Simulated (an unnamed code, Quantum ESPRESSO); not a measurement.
# Ni: work function by face, part 6 of 7

Which face of Ni holds its electrons most tightly, and does packing explain the order?

Quantum ESPRESSO 7.5; plane-wave DFT, PBE, GBRV ultrasoft pseudopotentials; geometry and cross-check by the unnamed code with PAW datasets.

So far. Step 11 (Electrostatic potential of (100)): On (100) the work function under PBEsol lies +0.11 eV from PBE's. Step 12 (Geometry from the unnamed code of (110)): The relaxation lowers the energy by 11 meV an atom. Held were the atoms numbered 3, 4 and 5; the forces quoted are those on the free ones.

### 13. Self-consistent run of (110), PBE

Level of this step: plane-wave DFT, PBE, GBRV ultrasoft pseudopotentials (Quantum ESPRESSO 7.5).

Input file 110.pbe.in:

```
&control
  prefix = '110.pbe'
  outdir = './out'
  pseudo_dir = './pseudo'
  calculation = 'scf'
  tprnfor = .true.
/
&system
  ibrav = 0
  nat = 7
  ntyp = 1
  ecutwfc = 40
  ecutrho = 200
  occupations = 'smearing'
  smearing = 'mv'
  degauss = 0.02
  nspin = 2
  starting_magnetization(1) = 0.12
/
&electrons
  conv_thr = 1e-07
  mixing_beta = 0.4
  electron_maxstep = 120
  mixing_mode = 'local-TF'
/
ATOMIC_SPECIES
  Ni  58.6934  ni_pbe_v1.4.uspp.F.UPF
CELL_PARAMETERS angstrom
  3.52000000000000 0.00000000000000 0.00000000000000
  0.00000000000000 2.48901586980000 0.00000000000000
  0.00000000000000 0.00000000000000 23.46704760930000
ATOMIC_POSITIONS crystal
  Ni  -0.000000000000 0.000000000000 0.344523311087
  Ni  0.500000000000 0.500000000000 0.392103474695
  Ni  0.000000000000 0.000000000000 0.446967852300
  Ni  0.500000000000 0.500000000000 0.500000000000
  Ni  0.000000000000 0.000000000000 0.553032147700
  Ni  0.500000000000 0.500000000000 0.607896531272
  Ni  0.000000000000 -0.000000000000 0.655476670534
K_POINTS automatic
  8 12 1 0 0 0
```

Command:

```sh
$ OMP_NUM_THREADS=1 mpirun -n 8 pw.x -nk 4 -in 110.pbe.in > 110.pbe.out
```

Output:

```text
[banner, memory and clock lines left out]
Program PWSCF v.7.5 starts

          URL

     Message from routine setup:
     using ibrav=0 with symmetry is DISCOURAGED, use correct ibrav instead

     bravais-lattice index     =            0
     lattice parameter (alat)  =       6.6518  a.u.
     unit-cell volume          =    1387.4757 (a.u.)^3
     number of atoms/cell      =            7
     number of atomic types    =            1
     number of electrons       =       126.00
     number of Kohn-Sham states=           76
     kinetic-energy cutoff     =      40.0000  Ry
     charge density cutoff     =     200.0000  Ry
     scf convergence threshold =      1.0E-07
     mixing beta               =       0.4000
     number of iterations used =            8  local-TF  mixing
     Exchange-correlation=  SLA  PW   PBX  PBC
                           (   1   4   3   4   0   0   0)

     celldm(1)=   6.651836  celldm(2)=   0.000000  celldm(3)=   0.000000
     celldm(4)=   0.000000  celldm(5)=   0.000000  celldm(6)=   0.000000

     crystal axes: (cart. coord. in units of alat)
               a(1) = (   1.000000   0.000000   0.000000 )
               a(2) = (   0.000000   0.707107   0.000000 )
               a(3) = (   0.000000   0.000000   6.666775 )

     reciprocal axes: (cart. coord. in units 2 pi/alat)
               b(1) = (  1.000000  0.000000  0.000000 )
               b(2) = (  0.000000  1.414214  0.000000 )
               b(3) = (  0.000000  0.000000  0.149998 )

     PseudoPot. # 1 for Ni read from file:
     ./pseudo/ni_pbe_v1.4.uspp.F.UPF
     Pseudo is Ultrasoft + core correction, Zval = 18.0
     Generated by new atomic code, or converted to UPF format
     Using radial grid of  865 points,  6 beta functions with:
                l(1) =   0
                l(2) =   0
                l(3) =   1
                l(4) =   1
                l(5) =   2
                l(6) =   2
     Q(r) pseudized with 10 coefficients,  rinner =    0.980   0.980   0.980
                                                       0.980   0.980

     atomic species   valence    mass     pseudopotential
     Ni               18.00    58.69340     Ni( 1.00)

     Starting magnetic structure
     atomic species   magnetization
     Ni              0.120

      8 Sym. Ops., with inversion, found

   Cartesian axes

     site n.     atom                  positions (alat units)
         1        Ni     tau(   1) = (   0.0000000   0.0000000   2.2968594  )
         2        Ni     tau(   2) = (   0.5000000   0.3535534   2.6140656  )
         3        Ni     tau(   3) = (   0.0000000   0.0000000   2.9798341  )
         4        Ni     tau(   4) = (   0.5000000   0.3535534   3.3333874  )
         5        Ni     tau(   5) = (   0.0000000   0.0000000   3.6869408  )
         6        Ni     tau(   6) = (   0.5000000   0.3535534   4.0527093  )
         7        Ni     tau(   7) = (   0.0000000   0.0000000   4.3699154  )

     number of k points=    35  Marzari-Vanderbilt smearing, width (Ry)=  0.0200
                       cart. coord. in units 2pi/alat
        k(    1) = (   0.0000000   0.0000000   0.0000000), wk =   0.0104167
        k(    2) = (   0.0000000   0.1178511   0.0000000), wk =   0.0208333
        k(    3) = (   0.0000000   0.2357023   0.0000000), wk =   0.0208333
        k(    4) = (   0.0000000   0.3535534   0.0000000), wk =   0.0208333
        k(    5) = (   0.0000000   0.4714045   0.0000000), wk =   0.0208333
        k(    6) = (   0.0000000   0.5892557   0.0000000), wk =   0.0208333
        k(    7) = (   0.0000000  -0.7071068   0.0000000), wk =   0.0104167
        k(    8) = (   0.1250000   0.0000000   0.0000000), wk =   0.0208333
        k(    9) = (   0.1250000   0.1178511   0.0000000), wk =   0.0416667
        k(   10) = (   0.1250000   0.2357023   0.0000000), wk =   0.0416667
        k(   11) = (   0.1250000   0.3535534   0.0000000), wk =   0.0416667
        k(   12) = (   0.1250000   0.4714045   0.0000000), wk =   0.0416667
        k(   13) = (   0.1250000   0.5892557   0.0000000), wk =   0.0416667
        k(   14) = (   0.1250000  -0.7071068   0.0000000), wk =   0.0208333
        k(   15) = (   0.2500000   0.0000000   0.0000000), wk =   0.0208333
        k(   16) = (   0.2500000   0.1178511   0.0000000), wk =   0.0416667
        k(   17) = (   0.2500000   0.2357023   0.0000000), wk =   0.0416667
        k(   18) = (   0.2500000   0.3535534   0.0000000), wk =   0.0416667
        k(   19) = (   0.2500000   0.4714045   0.0000000), wk =   0.0416667
        k(   20) = (   0.2500000   0.5892557   0.0000000), wk =   0.0416667
        k(   21) = (   0.2500000  -0.7071068   0.0000000), wk =   0.0208333
        k(   22) = (   0.3750000   0.0000000   0.0000000), wk =   0.0208333
        k(   23) = (   0.3750000   0.1178511   0.0000000), wk =   0.0416667
        k(   24) = (   0.3750000   0.2357023   0.0000000), wk =   0.0416667
        k(   25) = (   0.3750000   0.3535534   0.0000000), wk =   0.0416667
        k(   26) = (   0.3750000   0.4714045   0.0000000), wk =   0.0416667
        k(   27) = (   0.3750000   0.5892557   0.0000000), wk =   0.0416667
        k(   28) = (   0.3750000  -0.7071068   0.0000000), wk =   0.0208333
        k(   29) = (  -0.5000000   0.0000000   0.0000000), wk =   0.0104167
        k(   30) = (  -0.5000000   0.1178511   0.0000000), wk =   0.0208333
        k(   31) = (  -0.5000000   0.2357023   0.0000000), wk =   0.0208333
        k(   32) = (  -0.5000000   0.3535534   0.0000000), wk =   0.0208333
        k(   33) = (  -0.5000000   0.4714045   0.0000000), wk =   0.0208333
        k(   34) = (  -0.5000000   0.5892557   0.0000000), wk =   0.0208333
        k(   35) = (  -0.5000000  -0.7071068   0.0000000), wk =   0.0104167

     Dense  grid:    66259 G-vectors     FFT dimensions: (  30,  24, 200)

     Smooth grid:    47591 G-vectors     FFT dimensions: (  27,  20, 180)

     Check: negative core charge=   -0.000015
     Generating pointlists ...
     new r_m :   0.2817 (alat units)  1.8740 (a.u.) for type    1

     Initial potential from superposition of free atoms

     starting charge     112.0000, renormalised to     126.0000

     negative rho (up, down):  1.966E-03 1.545E-03
     Starting wfcs are   91 randomized atomic wfcs

     Self-consistent Calculation

     iteration #  1     ecut=    40.00 Ry     beta= 0.40
     Davidson diagonalization with overlap
     ethr =  1.00E-02,  avg # of iterations = 10.4

     negative rho (up, down):  3.467E-01 3.529E-01

[...]
5.2601   5.7547   6.8524   7.1615   8.7257   9.1431  10.0563  10.4777
    10.6921  11.5426  11.6971  12.1620

          k = 0.3750-0.7071 0.0000 (  5922 PWs)   bands (ev):

   -98.9621 -98.9565 -98.9530 -98.9525 -98.9298 -98.5825 -98.5825 -59.4864
   -59.4813 -59.4747 -59.4600 -59.4572 -59.4143 -59.3973 -59.3874 -59.3712
   -59.3447 -59.3447 -59.3204 -59.3182 -59.3046 -59.2827 -59.1270 -59.1270
   -59.0026 -59.0026 -58.9420 -58.9415  -0.3615  -0.2323   0.2077   0.3325
     0.3826   0.5965   0.7241   0.9121   1.2003   1.2853   1.3177   1.6780
     1.7712   1.8274   1.8485   2.0646   2.1549   2.1562   2.2146   2.3589
     2.4136   2.6590   2.8626   3.2367   3.2491   3.3418   3.3740   3.6234
     3.6303   3.8282   4.0192   4.0640   4.0768   4.0842   4.2292   4.8517
     5.0727   6.2591   6.5391   8.1471   8.3785   9.5714  10.3942  10.4658
    10.8436  11.2087  11.2637  11.5926

          k =-0.5000 0.0000 0.0000 (  5974 PWs)   bands (ev):

   -98.9736 -98.9678 -98.9644 -98.9640 -98.9412 -98.5940 -98.5940 -59.4962
   -59.4509 -59.4436 -59.4050 -59.3987 -59.3499 -59.3366 -59.3363 -59.3167
   -59.3155 -59.3107 -59.3075 -59.3053 -59.3046 -59.2869 -59.0226 -59.0225
   -59.0111 -59.0110 -58.9471 -58.9469  -2.1093  -1.9856  -1.2635  -1.2095
    -0.7452  -0.1480  -0.1424   1.2229   1.2607   1.5451   1.5559   1.9371
     1.9837   2.0542   2.0915   2.1180   2.1742   2.2281   2.3991   2.4098
     2.4859   2.5635   2.7454   2.8047   2.9059   2.9927   3.0191   3.1895
     3.6215   3.6235   3.6529   3.7257   3.8107   3.8367   3.9303   3.9671
     3.9707   4.0521   4.0649   4.0911   4.1412   4.1556   6.1462   6.3141
    10.0142  10.3910  10.8372  11.0384

          k =-0.5000 0.1179 0.0000 (  5936 PWs)   bands (ev):

   -98.9728 -98.9671 -98.9637 -98.9632 -98.9404 -98.5932 -98.5932 -59.4930
   -59.4494 -59.4406 -59.4079 -59.4005 -59.3518 -59.3461 -59.3453 -59.3297
   -59.3170 -59.3168 -59.3085 -59.3028 -59.2995 -59.2875 -59.0298 -59.0298
   -59.0102 -59.0101 -58.9468 -58.9465  -1.9646  -1.8380  -1.1241  -1.0620
    -0.6109  -0.0101  -0.0078   1.2367   1.2778   1.5403   1.5440   1.9025
     1.9494   1.9959   2.0800   2.1041   2.1197   2.1709   2.3025   2.3120
     2.5687   2.5710   2.6193   2.7219   2.8401   3.0011   3.1129   3.2312
     3.2404   3.3078   3.6120   3.6263   3.6838   3.6888   3.8429   3.8470
     3.9736   4.1183   4.1913   4.5306   4.7070   5.0392   6.3551   6.5955
    10.1317  10.5526  11.0041  11.1900

          k =-0.5000 0.2357 0.0000 (  5934 PWs)   bands (ev):

   -98.9707 -98.9650 -98.9616 -98.9611 -98.9384 -98.5911 -98.5911 -59.4840
   -59.4459 -59.4331 -59.4180 -59.4105 -59.3696 -59.3640 -59.3588 -59.3473
   -59.3316 -59.3312 -59.3061 -59.3006 -59.2954 -59.2893 -59.0495 -59.0495
   -59.0082 -59.0081 -58.9459 -58.9455  -1.5677  -1.4327  -0.7471  -0.6559
    -0.2397   0.3403   0.3577   1.2844   1.3228   1.4674   1.5441   1.6220
     1.7805   1.9073   1.9240   1.9657   2.1210   2.1216   2.1942   2.3856
     2.4535   2.5619   2.5727   2.6030   2.6974   2.7478   3.0323   3.0349
     3.1588   3.2043   3.5411   3.5858   3.5923   3.6934   3.9285   3.9589
     3.9649   4.4724   4.6166   5.1394   5.4471   6.1546   6.8927   7.3647
    10.4761  11.0372  11.2738  11.6528

          k =-0.5000 0.3536 0.0000 (  5906 PWs)   bands (ev):

   -98.9679 -98.9622 -98.9587 -98.9582 -98.9355 -98.5882 -98.5882 -59.4703
   -59.4435 -59.4371 -59.4339 -59.4297 -59.3907 -59.3880 -59.3725 -59.3636
   -59.3455 -59.3371 -59.3066 -59.3037 -59.2946 -59.2890 -59.0758 -59.0758
   -59.0057 -59.0057 -58.9447 -58.9442  -1.0495  -0.9041  -0.2739  -0.1229
     0.2771   0.7240   0.7607   1.2636   1.3873   1.4171   1.4537   1.4831
     1.5335   1.6852   1.8191   1.8980   1.9689   2.0884   2.1885   2.2541
     2.2561   2.5764   2.6837   2.7042   2.7290   2.7480   2.8869   3.0133
     3.2525   3.3193   3.5644   3.5880   3.5974   3.6995   3.9566   4.1681
     4.2537   4.8590   5.0916   5.8082   6.2769   7.4313   7.6403   8.4941
    11.0440  11.8418  12.3342  12.4457

          k =-0.5000 0.4714 0.0000 (  5922 PWs)   bands (ev):

   -98.9650 -98.9593 -98.9558 -98.9554 -98.9326 -98.5854 -98.5854 -59.4618
   -59.4611 -59.4536 -59.4480 -59.4475 -59.4149 -59.3855 -59.3837 -59.3777
   -59.3562 -59.3320 -59.3143 -59.3082 -59.2971 -59.2858 -59.1014 -59.1014
   -59.0035 -59.0035 -58.9436 -58.9430  -0.6350  -0.4894   0.0677   0.2832
     0.7208   0.7999   1.1013   1.1062   1.1840   1.3085   1.4934   1.5079
     1.6113   1.7125   1.7705   1.8616   1.9071   2.0682   2.0759   2.2568
     2.2571   2.6674   2.6700   2.9345   2.9495   2.9734   3.1056   3.1848
     3.4557   3.5094   3.6316   3.7057   3.7111   3.7624   3.9996   4.4069
     4.5287   5.3255   5.6397   6.6369   7.2221   8.5784   8.8656   9.8812
    11.8463  12.5871  12.6441  12.6666

          k =-0.5000 0.5893 0.0000 (  5934 PWs)   bands (ev):

   -98.9629 -98.9573 -98.9537 -98.9533 -98.9306 -98.5833 -98.5832 -59.4832
   -59.4795 -59.4681 -59.4570 -59.4379 -59.4354 -59.3907 -59.3839 -59.3679
   -59.3658 -59.3293 -59.3226 -59.3098 -59.3025 -59.2830 -59.1196 -59.1196
   -59.0021 -59.0021 -58.9428 -58.9422  -0.4452  -0.3072   0.1988   0.4439
     0.5909   0.8450   1.0342   1.0750   1.1935   1.3777   1.4740   1.5338
     1.6460   1.7474   1.8373   1.9135   1.9500   2.1070   2.2165   2.2713
     2.3755   2.6376   2.7479   3.1007   3.2184   3.2527   3.2750   3.5972
     3.6399   3.7620   3.8365   3.9232   3.9297   3.9605   4.1424   4.5336
     4.7143   5.9668   6.3006   7.7483   8.3131   9.7656  10.3628  10.7012
    10.7634  11.2162  11.3759  11.6423

          k =-0.5000-0.7071 0.0000 (  5928 PWs)   bands (ev):

   -98.9621 -98.9565 -98.9530 -98.9525 -98.9298 -98.5825 -98.5825 -59.4911
   -59.4865 -59.4758 -59.4617 -59.4430 -59.4294 -59.3981 -59.3800 -59.3720
   -59.3522 -59.3438 -59.3157 -59.3103 -59.3078 -59.2818 -59.1261 -59.1261
   -59.0016 -59.0015 -58.9425 -58.9419  -0.4010  -0.2661   0.2267   0.4927
     0.5401   0.7338   0.9697   1.0097   1.3221   1.3705   1.4404   1.5996
     1.6019   1.7908   1.8492   1.9549   2.0560   2.0944   2.1908   2.2991
     2.5552   2.6301   2.7585   3.1092   3.2585   3.2594   3.3626   3.6642
     3.9750   3.9971   4.0174   4.0476   4.0761   4.0793   4.2314   4.5010
     4.7757   6.4316   6.7323   8.6660   9.0994   9.9146   9.9527  10.2287
    10.4069  10.7755  10.8830  11.6713

     the Fermi energy is     3.8203 ev

!    total energy              =   -2402.75800824 Ry
     estimated scf accuracy    <       0.00000006 Ry
     smearing contrib. (-TS)   =      -0.00206535 Ry
     internal energy E=F+TS    =   -2402.75594289 Ry

     The total energy is F=E-TS. E is the sum of the following terms:
     one-electron contribution =  -20312.67873524 Ry
     hartree contribution      =   10172.92571693 Ry
     xc contribution           =    -248.74899502 Ry
     ewald contribution        =    7985.74607043 Ry

     total magnetization       =     5.04 Bohr mag/cell
     absolute magnetization    =     5.77 Bohr mag/cell

     convergence has been achieved in  26 iterations

     negative rho (up, down):  4.005E-04 5.225E-04

     Forces acting on atoms (cartesian axes, Ry/au):

     atom    1 type  1   force =     0.00000000    0.00000000    0.00057683
     atom    2 type  1   force =     0.00000000    0.00000000    0.00072684
     atom    3 type  1   force =     0.00000000    0.00000000    0.00486825
     atom    4 type  1   force =     0.00000000    0.00000000    0.00000000
     atom    5 type  1   force =     0.00000000    0.00000000   -0.00486825
     atom    6 type  1   force =     0.00000000    0.00000000   -0.00072684
     atom    7 type  1   force =     0.00000000    0.00000000   -0.00057683

     Total force =     0.007009     Total SCF correction =     0.002281
     SCF correction compared to forces is large: reduce conv_thr to get better values

     XML data file, charge density, pseudopotentials, collected wavefunctions

```

Hardware: 8 MPI ranks of Arm Neoverse V2, shared host.

Read from the output:

- free energy: -32691.1881 eV
- Fermi energy: 3.820 eV
- magnetization: 5.04 μB
- absolute magnetization: 5.77 μB
- site moments: 0.8231, 0.7559, 0.7303, 0.7149, 0.7303, 0.7559, 0.8231 μB

### 14. Potential by pp.x of (110)

Input file 110.pbe.pot.in:

```
&inputpp
  prefix = '110.pbe'
  outdir = './out'
  filplot = '110.pbe.pot.dat'
  plot_num = 11
/
```

Command:

```sh
$ OMP_NUM_THREADS=1 mpirun -n 8 pp.x -in 110.pbe.pot.in > 110.pbe.pot.out
```

Output:

```text
[banner, memory and clock lines left out]
Program POST-PROC v.7.5 starts

          URL

     ./out/110.pbe.save/

     IMPORTANT: XC functional enforced from input :
     Exchange-correlation= PBE
                           (   1   4   3   4   0   0   0)
     Any further DFT definition will be discarded
     Please, verify this is what you really want

     Check: negative core charge=   -0.000015

     negative rho (up, down):  4.005E-04 5.225E-04

     Calling punch_plot, plot_num =  11
     Writing data to file  110.pbe.pot.dat
     Message from routine chdens:
     namelist plot not found or invalid, exiting
```

This step gave:

- work function of the upper face: 4.549 eV
- slope of the potential above: 2.80e-4 eV/Å
- upper vacuum line continued to the top atoms, over the Fermi level: 4.548 eV
- work function of the lower face: 4.549 eV
- slope of the potential below: -2.39e-4 eV/Å
- lower vacuum line continued to the bottom atoms, over the Fermi level: 4.548 eV

The potential energy, planar mean oscillates, so the rows of the table below give means over windows of 1.17 Å about each position, cut where the curve ends. Its maxima inside the range that stand out by 2 % of the span (Å: eV): 8.7: -9.29, 9.9: -6.02, 11.1: -6.81, 12.3: -6.81, 13.6: -6.02, 14.8: -9.29. Its minima: 8.1: -14.9, 9.2: -15.3, 10.4: -14.9, 11.7: -15.0, 13.0: -14.9, 14.3: -15.3, 15.4: -14.9.

Electrostatic potential energy of an electron; zero at the Fermi level. Potential energy, planar mean against z; means over each step:

| z (Å) | potential energy, planar mean (eV) |
| --- | --- |
| 0.58 | 4.55 |
| 1.75 | 4.55 |
| 2.92 | 4.55 |
| 4.09 | 4.55 |
| 5.26 | 4.52 |
| 6.43 | 3.96 |
| 7.60 | -5.68 |
| 8.77 | -12.4 |
| 9.95 | -10.2 |
| 11.11 | -10.7 |
| 12.29 | -10.8 |
| 13.45 | -10.3 |
| 14.62 | -12.3 |
| 15.79 | -6.62 |
| 16.96 | 3.84 |
| 18.13 | 4.51 |
| 19.30 | 4.55 |
| 20.48 | 4.55 |
| 21.64 | 4.55 |
| 22.81 | 4.55 |

[end of part 6 of 7]

[Logs are printed without paths, hosts, clocks, repeated set-up lines and the standing remarks that a program may print on its own settings, such as how far it seeks lower states.]

[Hosts, paths, dates, database ids (printed as entryN), source tags and the programs' standing remarks are cut or masked in the printed files.]

[Maps of the electrostatic potential energy from the unnamed code leave out the sawtooth potential of an applied field or a dipole correction, so their vacuum need not be flat; planar profiles and work functions include it.]
